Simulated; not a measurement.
# Quasiparticle gap of LiGeN (P6_3mc)

How far does one-shot GW move the PBE gap of LiGeN (P6_3mc)?

Method: PBE, then G0W0 on it, plane waves, PAW.

## Step 1: The starting structure

The structure is hexagonal, space group P6_3mc (No. 186). Conventional cell: a = 3.012 Å, b = 3.012 Å, c = 9.419 Å, α = 90.00°, β = 90.00°, γ = 120.00°. Li has 3 N at 2.18 Å nearest. Ge has 3 N at 2.00 Å nearest. Nearest to N lie 3 Ge at 2.00 Å and 3 Li at 2.18 Å. Farther neighbours and most contacts between anions are not listed.

The cell and positions are those that the Materials Project relaxed with its own functionals (PBE, PBE+U or r2SCAN), kept fixed. At the settings of the band run the largest force is still 0.08 eV/Å.

## Step 2: The PBE band structure

Levels along a band path and on the mesh show where this functional puts the band edges.

This step: DFT, PBE, plane waves, PAW; PAW set soft_1.

input.yaml reads:

```yaml
crystal:
  lattice:
    - [3.0124085355, 0.0, 0.0]
    - [-1.5062042677, 2.6088223183, 0.0]
    - [0.0, 0.0, 9.419459]
  atoms:
    - { symbol: Li, position: [0.66666667, 0.33333333, 0.743392] }
    - { symbol: Li, position: [0.33333333, 0.66666667, 0.243392] }
    - { symbol: Ge, position: [0.0, 0.0, 0.498023] }
    - { symbol: Ge, position: [0.0, 0.0, 0.998023] }
    - { symbol: "N", position: [0.33333333, 0.66666667, 0.603223] }
    - { symbol: "N", position: [0.66666667, 0.33333333, 0.103223] }
kpoints:
  mp_grid: { grid: [12, 12, 4] }
  band_path:
    path:
      - [[0.0, 0.0, 0.0], [0.5, 0.0, 0.0], [0.33333333, 0.33333333, 0.0], [0.0, 0.0, 0.0], [0.0, 0.0, 0.5], [0.5, 0.0, 0.5], [0.33333333, 0.33333333, 0.5], [0.0, 0.0, 0.5]]
      - [[0.5, 0.0, 0.5], [0.5, 0.0, 0.0]]
      - [[0.33333333, 0.33333333, 0.5], [0.33333333, 0.33333333, 0.0]]
    npoints: 10
hamiltonian:
  xc: pbe
  pseudopotentials: { kind: paw, paw: { folder: soft_1 } }
scf:
  occupations: { method: fermi_dirac, width: 0.02 }
  n_extra_bands: 6
output:
  eigenvalues: true
  forces: true
  stress: true
  write_density: true
  write_potential: true
  elf: true
  volumetric_format: npy
```

Started as:

```sh
$ dft run input.yaml --threads 3 --pin off --max-ram 92160MiB --backend cuda --events-out ev --progress --plain --runs-dir out --devices 1 --max-vram 13GiB
```

Numbers of over 12 decimals in the logs are rounded to 6 here.

Output:

```text
scf.n_extra_bands = 6 over 22 filled bands (N_el = 44.0): the run solves 28 bands
GPUs: using 1 of 1 available (devices: 1).
Engine: dft, x86_64-unknown-linux-gnu
Pseudopotentials: kind: paw
Pseudopotential: Li, paw, valence charge 3, recommended cutoff 420 eV (normal), soft_1/Li.paw
Pseudopotential: Ge, paw, valence charge 14, recommended cutoff 420 eV (normal), soft_1/Ge.paw
Pseudopotential: N, paw, valence charge 5, recommended cutoff 420 eV (normal), soft_1/N.paw
Functional definition: PBE
  parameter kappa = 0.804
  parameter beta = 0.066725
  exchange = pbe_x(kappa = kappa, mu = beta*pi^2/3)
  correlation = pbe_c(beta = beta)
device memory: the entry about to start is reckoned to put 2.3 GiB on a device that reports 41.8 GiB free (of which the cap on the GPU budget leaves the run 13.0 GiB)
GPU FFT provider: cuFFT
GPU libraries: cuBLAS 13.8.2, cuFFT 12.4.0, cuSOLVER 12.3.4
Crystal: 6 atoms, lattice volume = 74.026 Å³
Basis set: ecut = 420 eV, 1399 PW (Γ), exchange–correlation on 48×48×128 points (8 copies of the dense FFT grid, shifted against one another)
Bands: 28, of which v1, the nominal top of the filled ones, is band 22 counted from 1 (21 counted from 0)
Symmetry: 12 space group operations
Space group: P63mc (ITA 186), of the structure as read, at distance tolerance 4.2e-5 Å
k-points: 57 of 576 (time reversal used)
Non-local potential: Li, projectors of the file, l = 0: 3, l = 1: 2, l = 2: 1
Non-local potential: Ge, projectors of the file, l = 0: 2, l = 1: 2, l = 2: 3, l = 3: 1
Non-local potential: N, projectors of the file, l = 0: 2, l = 1: 2, l = 2: 1
PAW form: soft (Blöchl's): semilocal exchange-correlation on the pseudo side does not see the compensation charge
PAW one-centre angular grid: Li, 110 points (default); XC on 96 Gauss nodes
PAW one-centre angular grid: Ge, 590 points (default); XC on 64 Gauss nodes
PAW one-centre angular grid: N, 110 points (default); XC on 64 Gauss nodes
Initial density: superposition of atomic densities (chi_scale 0.1, normalization cell, long waves kept (reshape's long-wave potential 0.12 eV rms))
Initial wavefunctions: pseudopotential atomic-orbital guess
GPU buffer pool allocated for 36864 grid points (all kernels)
GPU transforms: local potential and band sums: pruned to the plane-wave sphere, on 24×24×64
Functional: x = pbe(κ = 0.804, μ = 0.219515), c = pbe(β = 0.066725)
SCF iter   1: F=—  HF=-9769.984093 eV  |F-HF|=—  |Δ(HF+E_count)|=         —  Δρ=6.81e-2  dr2=3.06e0  ethr=3.10e-3  ⟨swp⟩=6.1  Hψ=6248  notcnv=0
preconditioner: auto → Resta (q_TF=auto, 2.502 Å⁻¹)  ε∞=2.8  [insulator: Δε(μ)=1.650 eV  Ē_g=20.314 eV  σ=0.020 eV  W_gap=1.00  n_scr=24 (ndim 8)  ℏωp=27.3 eV  f_vac=0.000  D(μ)=0.00/eV (n_scr^D=0)  ε∞_Penn≈2.8]
SCF iter   2: F=—  HF=-9769.228586 eV  |F-HF|=—  |Δ(HF+E_count)|=   7.56e-1  Δρ=3.22e-2  dr2=5.71e-1  ethr=3.10e-3  ⟨swp⟩=2.1  Hψ=2598  notcnv=0  defer=114
SCF iter   3: F=—  HF=-9769.108883 eV  |F-HF|=—  |Δ(HF+E_count)|=   1.20e-1  Δρ=5.70e-3  dr2=1.64e-2  ethr=1.30e-3  ⟨swp⟩=2.1  Hψ=2160  notcnv=0  defer=114
SCF iter   4: F=—  HF=-9769.112436 eV  |F-HF|=—  |Δ(HF+E_count)|=   3.55e-3  Δρ=1.51e-3  dr2=1.16e-3  ethr=3.73e-5  ⟨swp⟩=2.0  Hψ=3420  notcnv=0  defer=114
SCF iter   5: F=—  HF=-9769.112628 eV  |F-HF|=—  |Δ(HF+E_count)|=   1.93e-4  Δρ=4.22e-4  dr2=1.78e-4  ethr=2.63e-6  ⟨swp⟩=2.0  Hψ=2850  notcnv=0  defer=114
SCF iter   6: F=—  HF=-9769.112528 eV  |F-HF|=—  |Δ(HF+E_count)|=   1.00e-4  Δρ=1.50e-4  dr2=2.33e-5  ethr=4.05e-7  ⟨swp⟩=2.0  Hψ=2622  notcnv=0  defer=114
SCF iter   7: F=—  HF=-9769.112652 eV  |F-HF|=—  |Δ(HF+E_count)|=   1.24e-4  Δρ=2.99e-5  dr2=7.51e-7  ethr=5.28e-8  ⟨swp⟩=2.0  Hψ=2680  notcnv=0  defer=114
SCF iter   8: F=-9769.112652 eV  HF=-9769.112652 eV  |F-HF|=1.73e-8  |Δ(HF+E_count)|=   2.85e-7  Δρ=5.83e-6  dr2=2.37e-8  ethr=2.27e-10  ⟨swp⟩=13.4  Hψ=12848  notcnv=0
SCF 1 converged in 8 iterations: F = -9769.112652 eV  dr2 = 2.37e-8
  greatest PAW one-centre occupation: 1.000 electrons in one spin orbital (limit 2), on the Li atom at site 1 (counted from 0), in its partial waves of l = 0
device memory: the entry about to start is reckoned to put 2.8 GiB on a device that reports 41.6 GiB free (of which the cap on the GPU budget leaves the run 13.0 GiB)
NSCF: frozen V_eff on 93 k-points, pencils in batches of 32, up to order 124
SCF converged after 8 iterations
Free energy (F): -9769.112652 eV
Harris-Foulkes:  -9769.112652 eV  (|F-HF|=1.73e-8)
Internal energy: -9769.112652 eV  (E = F + TS)
E sigma→0 (E₀):  -9769.112652 eV
Fermi energy:    8.332112 eV
--- Per-component energies (eV) ---
  E_band       = -445.828924
  E_kinetic    = 474.786560
  E_local      = -5439.152614  (includes V_loc(G=0)·N_el)
  E_nonlocal   = 467.870007
  E_hartree    = 2507.263205
  E_xc         = -280.884606
  E_vxc        = -305.087767  (∫ρ·V_xc dr)
  E_paw        = -4330.998338  (= ΣΔE_a)
  E_vpaw       = -658.770101  (= ΣTr[D̂ρ^β])
  E_aug_tail   = 0.002324  (compensation charges beyond the density's cutoff)
  E_ewald      = -3167.999191
  E_smearing   = -0.000000  (= −TS)
  E_closure    = 0.000000  (closes the sum)
  Σ components = -9769.112652   (vs F -9769.112652, Δ=0.00e0)
--- Forces (eV/Å), atoms counted from 1 ---
  atom   1  Li     0.00000000    -0.00000000    -0.05441919
  atom   2  Li    -0.00000000     0.00000000    -0.05441919
  atom   3  Ge     0.00000000    -0.00000000    -0.02121683
  atom   4  Ge    -0.00000000     0.00000000    -0.02121683
  atom   5  N     -0.00000000     0.00000000     0.07562590
  atom   6  N      0.00000000    -0.00000000     0.07562590
  max |Σ_I F_I| component: 2.02e-5 eV/Å
--- Stress (GPa, compression-positive) ---
        0.349109      -0.000000       0.000000
       -0.000000       0.349109      -0.000000
        0.000000      -0.000000       0.076552
  P = ⅓ Tr σ = 0.2583 GPa (2.583 kbar)
--- Band table (eV; the first three rows and the last of 57) ---
  k-point 0: bands = [... 18 lower, 6.4754, 6.4767, 6.4767, 7.2960, 10.1441, 11.1026, 14.7696, 15.1752, ... 2 higher]
  k-point 1: bands = [... 18 lower, 6.4756, 6.4764, 6.4764, 6.9159, 10.3789, 11.0208, 14.8279, 15.1155, ... 2 higher]
  k-point 2: bands = [... 18 lower, 6.4761, 6.4761, 6.4761, 6.4761, 10.7663, 10.7663, 14.9713, 14.9713, ... 2 higher]
  k-point 56: bands = [... 18 lower, 4.4807, 4.4807, 6.8033, 6.8033, 10.0198, 10.0198, 12.0097, 12.0097, ... 2 higher]
```

Run time: 6.9 s. Hardware: 1 × NVIDIA H100 80GB HBM3 (shared by 6 runs) with 3 threads of AMD EPYC 7R13 (Zen 3), shared host; peak memory 0.96 GiB; 7.1 s of CPU time.

In the SCF lines HF is the Harris–Foulkes energy and dr2 the Hartree energy of the density residual, in eV; the loop may stop once dr2 is under the threshold and the program's other checks hold. Hψ counts applications of the Hamiltonian.

Numbers from this step:

- pressure: 0.2583 GPa
- filled bands: 22
- gap: 1.458 eV
- valence top at: k = (0.133, 0.133, 0.000)
- conduction bottom at: M
- least direct gap: 2.418 eV

Over mesh and path the gap is 1.458 eV, from k = (0.133, 0.133, 0.000) to k = (0.500, 0.000, 0.000). The least direct gap found is 2.418 eV, at k = (0.450, 0.000, 0.000). On the 12×12×4 mesh alone the same run gives 1.461 eV, so that mesh misses an edge of PBE: 1.461 − 1.458 = +0.003 eV.

The electronic bands at the labelled points (eV, zero at the top of the highest nominally filled band):

```csv
point,band 19,band 20,band 21,band 22,band 23,band 24,band 25,band 26
Γ,-1.11,-1.11,-1.11,-0.29,2.56,3.52,7.18,7.59
halfway,-1.99,-1.96,-1.73,0.00,3.72,4.25,4.86,5.73
M,-2.71,-2.65,-1.14,-1.00,1.46,2.16,5.03,5.13
halfway,-3.43,-3.31,-1.10,-0.64,1.95,2.79,4.93,5.36
K,-3.10,-3.10,-1.28,-0.16,2.46,2.46,4.34,4.34
halfway,-2.87,-2.85,-1.53,-0.01,4.48,4.51,4.81,5.49
Γ,-1.11,-1.11,-1.11,-0.29,2.56,3.52,7.18,7.59
halfway,-1.11,-1.11,-1.11,-0.67,2.79,3.44,7.24,7.53
A,-1.11,-1.11,-1.11,-1.11,3.18,3.18,7.39,7.39
halfway,-1.98,-1.98,-0.87,-0.87,4.06,4.06,5.17,5.17
L,-2.68,-2.68,-1.15,-1.15,1.89,1.89,5.20,5.20
halfway,-3.36,-3.36,-0.94,-0.94,2.41,2.41,5.28,5.28
H,-3.10,-3.10,-0.78,-0.78,2.43,2.43,4.42,4.42
halfway,-2.86,-2.86,-0.74,-0.74,4.32,4.32,5.42,5.42
A,-1.11,-1.11,-1.11,-1.11,3.18,3.18,7.39,7.39
jump to L,-2.68,-2.68,-1.15,-1.15,1.89,1.89,5.20,5.20
halfway,-2.70,-2.66,-1.16,-1.06,1.60,2.11,5.08,5.21
M,-2.71,-2.65,-1.14,-1.00,1.46,2.16,5.03,5.13
jump to H,-3.10,-3.10,-0.78,-0.78,2.43,2.43,4.42,4.42
halfway,-3.10,-3.10,-1.14,-0.36,2.45,2.45,4.38,4.38
K,-3.10,-3.10,-1.28,-0.16,2.46,2.46,4.34,4.34
```

Valence density in the ac plane at fractional y = 0.333, with atoms of Li and N within 0.2 Å of it. It is the smooth field of the valence electrons, not physical close to the nuclei.

Ten steps, logarithmic in the rise over the least value, from '_' (0.0 e/Å³) to '@' (6.9 e/Å³), each cell a mean:
```
----====------::::::::::::::::--
::--------::::::..............::
..::::::::......____________....
__........______________________
________________..--++++==..____
______________..++%%@@@@%%**::__
__..........__..==##@@@@%%++::__
::::::::::::......::----::......
--========----::....______....::
====++++====--::....____....::--
====++++====--::::..........::--
--==========--::::..........::--
----======----::............::::
::--------::::......____......::
..::::::::......____________....
__........______________________
________________________________
________________________________
____________....::::----::::::..
::..____....::--==++****++++==--
--::....::--==++**##%%%%%%##++==
==--::::----==**##%%%%%%%%##**++
==----------==++**########**++==
--========----================--
```
Columns run along a (3.0 Å), rows up along c (9.4 Å). Atoms in or near the plane, at fractional coordinates: Li at (0.67, 0.74), N at (0.67, 0.10).

Electrostatic potential energy in the ac plane at fractional y = 0.333, with atoms of Li and N within 0.2 Å of it. With pseudopotentials it is smooth inside the atoms' cores, unlike the true potential.

Ten even steps from '0' (-28 eV) to '9' (11 eV), each cell a mean:
```
7655678899999988
8888888999999999
9999999999999999
9999999998888999
9999999875445688
9999998741000368
9999998741001368
9999999886556789
9999999999999999
8888889999999999
7766778899999988
6555567889999887
7655678899999988
8888888999999999
9999999999999999
9999999999999999
9999999999999999
9888899999999999
9888899999999999
9999999987667899
9999999730000269
8888888610000048
7766778852112478
6554567888888887
```
Columns run along a (3.0 Å; values clipped at the 3rd and 97th percentile), rows up along c (9.4 Å). Atoms in or near the plane, at fractional coordinates: Li at (0.67, 0.74), N at (0.67, 0.10).

[end of part 1 of 2]

[Paths, hosts, dates, memory and timing lines, banners, echoed tables and standing remarks are left out of the program output.]

[Logs are printed without paths, hosts, clocks, repeated set-up lines and the standing remarks that a program may print on its own settings, such as how far it seeks lower states.]

[Runs of the session that timed out or met a known fault of the program may be left out.]

[Cells called generated may have been cut or substituted from an entry of the Crystallography Open Database or the Materials Project.]

[Hosts, paths, dates, database ids (printed as entryN), source tags and the programs' standing remarks are cut or masked in the printed files.]

[Where an RPA ε∞ is given, it is that of the G0W0 mesh and is not shown converged in it. Names of k-points follow the symmetry that the program found, which can be lower than the space group named. Band edges on a path are those of the sampled points; other points can move an edge, and change direct to indirect where valleys lie close.]

[Hybrid gaps are those of their k-mesh and are not shown converged in it.]
